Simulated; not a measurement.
# A breaking trace: 3-atom Al bridge, between Al (111) faces with pyramids

Aim: conductance and force as the electrodes are drawn apart.

Method: DFT PBE, plane waves, PAW; relaxation of a junction, electrodes held but for their tips, in the first sound run; inputs show where later runs differ.

## 1. The structure

The cell holds 65 atoms: 65 Al. Cell: a = 8.570 Å, b = 8.570 Å, c = 30.950 Å, α = 90.0°, β = 90.0°, γ = 60.0°. Electrodes: Al (111) 3x3 face with a four-atom pyramid; the apex atoms were set 10.284 Å apart. Regions: lower lead, 31 atoms (31 Al); bridge, 3 atoms (3 Al); upper lead, 31 atoms (31 Al). The structure is stacked along c, and the current runs across the ab planes.

## 2. Relaxing the junction, displacement 0 Å

The bridge and the electrodes' tips relax, while 54 atoms stay at the lead's spacing, so that the ends still repeat as a lead.

File input.yaml:

```yaml
crystal:
  lattice:
    - [8.570134188, 0.0, 0.0]
    - [4.285067094, 7.4219539206, 0.0]
    - [0.0, 0.0, 30.9500675011]
  atoms:
    - { symbol: Al, position: [0.722222222, 0.722222222, 0.0] }
    - { symbol: Al, position: [0.722222222, 0.055555556, 0.0] }
    - { symbol: Al, position: [0.722222222, 0.388888889, 0.0] }
    - { symbol: Al, position: [0.055555556, 0.722222222, 0.0] }
    - { symbol: Al, position: [0.055555556, 0.055555556, 0.0] }
    - { symbol: Al, position: [0.055555556, 0.388888889, 0.0] }
    - { symbol: Al, position: [0.388888889, 0.722222222, 0.0] }
    - { symbol: Al, position: [0.388888889, 0.055555556, 0.0] }
    - { symbol: Al, position: [0.388888889, 0.388888889, 0.0] }
    - { symbol: Al, position: [0.833333333, 0.833333333, 0.075363166] }
    - { symbol: Al, position: [0.833333333, 0.166666667, 0.075363166] }
    - { symbol: Al, position: [0.833333333, 0.5, 0.075363166] }
    - { symbol: Al, position: [0.166666667, 0.833333333, 0.075363166] }
    - { symbol: Al, position: [0.166666667, 0.166666667, 0.075363166] }
    - { symbol: Al, position: [0.166666667, 0.5, 0.075363166] }
    - { symbol: Al, position: [0.5, 0.833333333, 0.075363166] }
    - { symbol: Al, position: [0.5, 0.166666667, 0.075363166] }
    - { symbol: Al, position: [0.5, 0.5, 0.075363166] }
    - { symbol: Al, position: [0.944444444, 0.944444444, 0.150726333] }
    - { symbol: Al, position: [0.944444444, 0.277777778, 0.150726333] }
    - { symbol: Al, position: [0.944444444, 0.611111111, 0.150726333] }
    - { symbol: Al, position: [0.277777778, 0.944444444, 0.150726333] }
    - { symbol: Al, position: [0.277777778, 0.277777778, 0.150726333] }
    - { symbol: Al, position: [0.277777778, 0.611111111, 0.150726333] }
    - { symbol: Al, position: [0.611111111, 0.944444444, 0.150726333] }
    - { symbol: Al, position: [0.611111111, 0.277777778, 0.150726333] }
    - { symbol: Al, position: [0.611111111, 0.611111111, 0.150726333] }
    - { symbol: Al, position: [0.388888889, 0.388888889, 0.226089499] }
    - { symbol: Al, position: [0.722222222, 0.388888889, 0.226089499] }
    - { symbol: Al, position: [0.388888889, 0.722222222, 0.226089499] }
    - { symbol: Al, position: [0.5, 0.5, 0.296177244] }
    - { symbol: Al, position: [0.511668429, 0.5, 0.37924783] }
    - { symbol: Al, position: [0.488331571, 0.5, 0.462318417] }
    - { symbol: Al, position: [0.511668429, 0.5, 0.545389003] }
    - { symbol: Al, position: [0.5, 0.5, 0.62845959] }
    - { symbol: Al, position: [0.611111111, 0.611111111, 0.698547334] }
    - { symbol: Al, position: [0.277777778, 0.611111111, 0.698547334] }
    - { symbol: Al, position: [0.611111111, 0.277777778, 0.698547334] }
    - { symbol: Al, position: [0.388888889, 0.388888889, 0.773910501] }
    - { symbol: Al, position: [0.388888889, 0.722222222, 0.773910501] }
    - { symbol: Al, position: [0.388888889, 0.055555556, 0.773910501] }
    - { symbol: Al, position: [0.722222222, 0.388888889, 0.773910501] }
    - { symbol: Al, position: [0.722222222, 0.722222222, 0.773910501] }
    - { symbol: Al, position: [0.722222222, 0.055555556, 0.773910501] }
    - { symbol: Al, position: [0.055555556, 0.388888889, 0.773910501] }
    - { symbol: Al, position: [0.055555556, 0.722222222, 0.773910501] }
    - { symbol: Al, position: [0.055555556, 0.055555556, 0.773910501] }
    - { symbol: Al, position: [0.5, 0.5, 0.849273667] }
    - { symbol: Al, position: [0.5, 0.833333333, 0.849273667] }
    - { symbol: Al, position: [0.5, 0.166666667, 0.849273667] }
    - { symbol: Al, position: [0.833333333, 0.5, 0.849273667] }
    - { symbol: Al, position: [0.833333333, 0.833333333, 0.849273667] }
    - { symbol: Al, position: [0.833333333, 0.166666667, 0.849273667] }
    - { symbol: Al, position: [0.166666667, 0.5, 0.849273667] }
    - { symbol: Al, position: [0.166666667, 0.833333333, 0.849273667] }
    - { symbol: Al, position: [0.166666667, 0.166666667, 0.849273667] }
    - { symbol: Al, position: [0.611111111, 0.611111111, 0.924636834] }
    - { symbol: Al, position: [0.611111111, 0.944444444, 0.924636834] }
    - { symbol: Al, position: [0.611111111, 0.277777778, 0.924636834] }
    - { symbol: Al, position: [0.944444444, 0.611111111, 0.924636834] }
    - { symbol: Al, position: [0.944444444, 0.944444444, 0.924636834] }
    - { symbol: Al, position: [0.944444444, 0.277777778, 0.924636834] }
    - { symbol: Al, position: [0.277777778, 0.611111111, 0.924636834] }
    - { symbol: Al, position: [0.277777778, 0.944444444, 0.924636834] }
    - { symbol: Al, position: [0.277777778, 0.277777778, 0.924636834] }
kpoints:
  mp_grid: { grid: [2, 2, 1] }
scf:
  occupations: { method: fermi_dirac, width: 0.1 }
hamiltonian:
  xc: pbe
relax:
  constraints:
    - { sites: [0, 1, 2, 3, 4, 5, 6, 7, 8, 9, 10, 11, 12, 13, 14, 15, 16, 17, 18, 19, 20, 21, 22, 23, 24, 25, 26, 38, 39, 40, 41, 42, 43, 44, 45, 46, 47, 48, 49, 50, 51, 52, 53, 54, 55, 56, 57, 58, 59, 60, 61, 62, 63, 64] }
  f_tol: 0.05
  max_steps: 45
```

On the command line:

```bash
$ dft run input.yaml --threads 16 --pin off --max-ram 61440MiB --backend cuda --events-out ev --progress --plain --runs-dir out --max-vram 78GiB
```

Numbers of over 12 decimals in the logs are rounded to 6 here.

What it wrote:

```text
Engine: dft, aarch64-unknown-linux-gnu
Pseudopotentials: kind: paw
Pseudopotential: Al, paw, valence charge 3, recommended cutoff 420 eV (normal), Al.paw
Functional definition: PBE
  parameter kappa = 0.804
  parameter beta = 0.066725
  exchange = pbe_x(kappa = kappa, mu = beta*pi^2/3)
  correlation = pbe_c(beta = beta)
[...]
Crystal: 65 atoms, lattice volume = 1968.645 Å³
Basis set: ecut = 420 eV, 38545 PW (Γ), exchange–correlation on 120×120×432 points (8 copies of the dense FFT grid, shifted against one another)
Bands: 163, of which v1, the nominal top of the filled ones, is band 98 counted from 1 (97 counted from 0)
Symmetry: 2 space group operations
Space group: C2 (ITA 5), of the structure as read, at distance tolerance 1.3e-4 Å
k-points: 3 of 4
Non-local potential: Al, projectors of the file, l = 0: 2, l = 1: 2, l = 2: 1
PAW form: soft (Blöchl's): semilocal exchange-correlation on the pseudo side does not see the compensation charge
PAW one-centre angular grid: Al, 110 points (default); XC on 64 Gauss nodes
Initial density: superposition of atomic densities (neutral atoms: chi_scale 0, normalization atom), corrected by the library's trained network
Initial wavefunctions: pseudopotential atomic-orbital guess
[...]
Functional: x = pbe(κ = 0.804, μ = 0.219515), c = pbe(β = 0.066725)
SCF iter   1: F=—  HF=-34923.441890 eV  |F-HF|=—  |Δ(HF+E_count)|=         —  Δρ=3.21e-3  dr2=7.42e0  ethr=1.77e-3  ⟨swp⟩=11.3  Hψ=3030  notcnv=0  defer=7
preconditioner: auto → LDOS  [metal: Δε(μ)=0.063 eV  Ē_g=6.158 eV  σ=0.100 eV  W_gap=0.15  n_scr=228 (ndim 8)  ℏωp=11.7 eV  f_vac=0.282  D(μ)=34.36/eV (n_scr^D=190)  β→1.0]
SCF iter   2: F=—  HF=-34923.313131 eV  |F-HF|=—  |Δ(HF+E_count)|=   1.29e-1  Δρ=7.88e-4  dr2=8.95e-2  ethr=1.77e-3  ⟨swp⟩=1.0  Hψ=564  notcnv=0  defer=10
[...]
SCF iter   7: F=-34923.309713 eV  HF=-34923.309718 eV  |F-HF|=4.69e-6  |Δ(HF+E_count)|=   6.68e-6  Δρ=1.17e-5  dr2=9.42e-6  ethr=3.21e-8  ⟨swp⟩=5.0  Hψ=1455  notcnv=0
SCF 1 converged in 7 iterations: F = -34923.309713 eV  dr2 = 9.42e-6
  greatest PAW one-centre occupation: 0.515 electrons in one spin orbital (limit 2), on the Al atom at site 33 (counted from 0), in its partial waves of l = 0
relax step   1: F+E_penalty+E_count = -34923.30971348 eV  Δ(F+E_penalty+E_count) = +0.000e0 eV  max|allowed force component| = 6.462e-1 eV/Å  Δτ_max = 0.0000 Å  (7 SCF iters, dr2 threshold 6.25e-5 eV, accepted)
[...]
iter 1 solved again at ethr=2.64e-3 eV; its pass at ethr=3.10e-3 eV (dr2=5.15e0 eV) is discarded
SCF iter   1: F=—  HF=-34923.829507 eV  |F-HF|=—  |Δ(HF+E_count)|=         —  Δρ=3.81e-3  dr2=5.18e0  ethr=2.64e-3  ⟨swp⟩=1.0  Hψ=2048  notcnv=0  defer=20
preconditioner: auto → LDOS  [metal: Δε(μ)=0.035 eV  Ē_g=6.202 eV  σ=0.100 eV  W_gap=0.09  n_scr=228 (ndim 8)  ℏωp=11.7 eV  f_vac=0.290  D(μ)=35.57/eV (n_scr^D=214)  β→1.0]
SCF iter   2: F=—  HF=-34923.632180 eV  |F-HF|=—  |Δ(HF+E_count)|=   1.97e-1  Δρ=1.15e-3  dr2=1.72e-1  ethr=2.64e-3  ⟨swp⟩=1.0  Hψ=454  notcnv=0  defer=20
[...]
SCF iter   7: F=-34923.628250 eV  HF=-34923.628257 eV  |F-HF|=7.26e-6  |Δ(HF+E_count)|=   2.15e-6  Δρ=1.00e-5  dr2=1.01e-5  ethr=1.34e-8  ⟨swp⟩=4.7  Hψ=1357  notcnv=0
SCF 2 converged in 7 iterations: F = -34923.628250 eV  dr2 = 1.01e-5
  greatest PAW one-centre occupation: 0.527 electrons in one spin orbital (limit 2), on the Al atom at site 33 (counted from 0), in its partial waves of l = 0
relax step   2: F+E_penalty+E_count = -34923.62825011 eV  Δ(F+E_penalty+E_count) = -3.185e-1 eV  max|allowed force component| = 2.940e-1 eV/Å  Δτ_max = 0.1949 Å  (7 SCF iters, dr2 threshold 2.61e-5 eV, accepted)
[...]
SCF iter   1: F=—  HF=-34923.680970 eV  |F-HF|=—  |Δ(HF+E_count)|=         —  Δρ=6.48e-4  dr2=9.46e-2  ethr=1.14e-3  ⟨swp⟩=2.0  Hψ=832  notcnv=0  defer=34
[...]
SCF iter   6: F=-34923.674964 eV  HF=-34923.674966 eV  |F-HF|=2.33e-6  |Δ(HF+E_count)|=   6.65e-7  Δρ=6.07e-6  dr2=3.63e-6  ethr=2.77e-9  ⟨swp⟩=4.3  Hψ=1329  notcnv=0
SCF 3 converged in 6 iterations: F = -34923.674964 eV  dr2 = 3.63e-6
[...]
relax step   3: F+E_penalty+E_count = -34923.67496403 eV  Δ(F+E_penalty+E_count) = -4.671e-2 eV  max|allowed force component| = 1.097e-1 eV/Å  Δτ_max = 0.0474 Å  (6 SCF iters, dr2 threshold 5.40e-6 eV, accepted)
[...]
relax step   4: F+E_penalty+E_count = -34923.70943885 eV  Δ(F+E_penalty+E_count) = -3.447e-2 eV  max|allowed force component| = 6.847e-2 eV/Å  Δτ_max = 0.1946 Å  (9 SCF iters, accepted)
[...]
relax step   5: F+E_penalty+E_count = -34923.71122359 eV  Δ(F+E_penalty+E_count) = -1.785e-3 eV  max|allowed force component| = 6.520e-2 eV/Å  Δτ_max = 0.1945 Å  (8 SCF iters, accepted)
[...]
SCF 6 converged in 7 iterations: F = -34923.715096 eV  dr2 = 3.81e-8
[...]
relax step   6: F+E_penalty+E_count = -34923.71509597 eV  Δ(F+E_penalty+E_count) = -3.872e-3 eV  max|allowed force component| = 1.535e-2 eV/Å  Δτ_max = 0.0706 Å  (7 SCF iters, accepted)
SCF converged after 7 iterations
[...]
- { symbol: Al, position: [0.055556, 0.722222222, -1.9999999231532167e-10] }
    - { symbol: Al, position: [0.055556, 0.055556, -1.9999999231532167e-10] }
    - { symbol: Al, position: [0.055556, 0.388889, -1.9999999231532167e-10] }
    - { symbol: Al, position: [0.388888889, 0.722222222, -1.9999999231532167e-10] }
    - { symbol: Al, position: [0.388889, 0.055556, -1.9999999231532167e-10] }
    - { symbol: Al, position: [0.388888889, 0.388889, -1.9999999231532167e-10] }
    - { symbol: Al, position: [0.833333, 0.833333, 0.075363] }
    - { symbol: Al, position: [0.833333, 0.166666667, 0.075363] }
    - { symbol: Al, position: [0.833333, 0.5, 0.075363] }
    - { symbol: Al, position: [0.166667, 0.833333, 0.075363] }
    - { symbol: Al, position: [0.166667, 0.166666667, 0.075363] }
    - { symbol: Al, position: [0.166666667, 0.5, 0.075363] }
    - { symbol: Al, position: [0.5, 0.833333, 0.075363] }
    - { symbol: Al, position: [0.500000, 0.166666667, 0.075363] }
    - { symbol: Al, position: [0.5, 0.5, 0.075363] }
    - { symbol: Al, position: [0.9444444445, 0.944444, 0.1507263328] }
    - { symbol: Al, position: [0.944444, 0.277777778, 0.1507263328] }
    - { symbol: Al, position: [0.9444444445, 0.611111111, 0.1507263328] }
    - { symbol: Al, position: [0.277778, 0.944444, 0.1507263328] }
    - { symbol: Al, position: [0.277778, 0.277777778, 0.1507263328] }
    - { symbol: Al, position: [0.277778, 0.611111111, 0.1507263328] }
    - { symbol: Al, position: [0.611111, 0.944444, 0.1507263328] }
    - { symbol: Al, position: [0.611111111, 0.277777778, 0.1507263328] }
    - { symbol: Al, position: [0.611111111, 0.611111111, 0.1507263328] }
    - { symbol: Al, position: [0.389494, 0.387384, 0.220929] }
    - { symbol: Al, position: [0.723025, 0.389089, 0.221285] }
    - { symbol: Al, position: [0.390234, 0.723055, 0.221150] }
    - { symbol: Al, position: [0.497521, 0.500024, 0.289350] }
    - { symbol: Al, position: [0.525757, 0.500678, 0.377880] }
    - { symbol: Al, position: [0.438487, 0.5, 0.4623184168] }
    - { symbol: Al, position: [0.526435, 0.499322, 0.546757] }
    - { symbol: Al, position: [0.497545, 0.499976, 0.635287] }
    - { symbol: Al, position: [0.612113, 0.610911, 0.703352] }
    - { symbol: Al, position: [0.276877, 0.612616, 0.703707] }
    - { symbol: Al, position: [0.613289, 0.276945, 0.703487] }
    - { symbol: Al, position: [0.388888889, 0.388889, 0.773911] }
    - { symbol: Al, position: [0.388888889, 0.722222222, 0.773911] }
    - { symbol: Al, position: [0.388889, 0.055556, 0.773911] }
    - { symbol: Al, position: [0.722222, 0.388889, 0.773911] }
    - { symbol: Al, position: [0.722222, 0.722222222, 0.773911] }
[...]
- { symbol: Al, position: [0.166666667, 0.5, 0.849274] }
    - { symbol: Al, position: [0.166667, 0.833333, 0.849274] }
    - { symbol: Al, position: [0.166667, 0.166666667, 0.849274] }
    - { symbol: Al, position: [0.611111111, 0.611111111, 0.924637] }
    - { symbol: Al, position: [0.611111, 0.944444, 0.924637] }
    - { symbol: Al, position: [0.611111111, 0.277777778, 0.924637] }
    - { symbol: Al, position: [0.9444444445, 0.611111111, 0.924637] }
    - { symbol: Al, position: [0.9444444445, 0.944444, 0.924637] }
    - { symbol: Al, position: [0.944444, 0.277777778, 0.924637] }
    - { symbol: Al, position: [0.277778, 0.611111111, 0.924637] }
    - { symbol: Al, position: [0.277778, 0.944444, 0.924637] }
    - { symbol: Al, position: [0.277778, 0.277777778, 0.924637] }
```

The job ended after 4 s (1 × NVIDIA GB200 with 16 threads of Arm Neoverse V2, shared host; peak memory 1.3 GiB; 11 s of CPU time).

Step by step:

```tsv
step	energy less that of the first step (eV)	largest force component (eV/Å)
1	0.0000	0.6462
2	-0.3185	0.2940
3	-0.3653	0.1097
4	-0.3997	0.0685
5	-0.4015	0.0652
6	-0.4054	0.0154
```

The run keeps the 2 symmetry operations that it works with, so distortions that break them were not tested.

The atoms that moved most (Å):

```tsv
atom	dx	dy	dz	length
Al33	-0.427	0.000	0.000	0.427
Al31	-0.021	0.000	-0.211	0.212
Al35	-0.021	0.000	0.211	0.212
Al37	-0.001	0.011	0.160	0.160
Al28	-0.001	-0.011	-0.160	0.160
Al38	0.015	-0.006	0.153	0.154
Al30	0.015	0.006	-0.153	0.154
Al36	0.008	-0.001	0.149	0.149
```

Numbers from this step:

```
energy at zero smearing : -34923.1432 eV
```

The largest force component on a free atom ends at 0.015 eV/Å, under the limit of 0.05. The apex atoms end 10.71 Å apart, and their nearest bridge atoms lie at 2.75 Å (Al–Al) and 2.75 Å (Al–Al).

(Part 1 of 6 ends here.)

[Logs are printed without paths, hosts, clocks, repeated set-up lines and the standing remarks that a program may print on its own settings, such as how far it seeks lower states.]

[Hosts, paths, dates, database ids (printed as entryN), source tags and the programs' standing remarks are cut or masked in the printed files.]
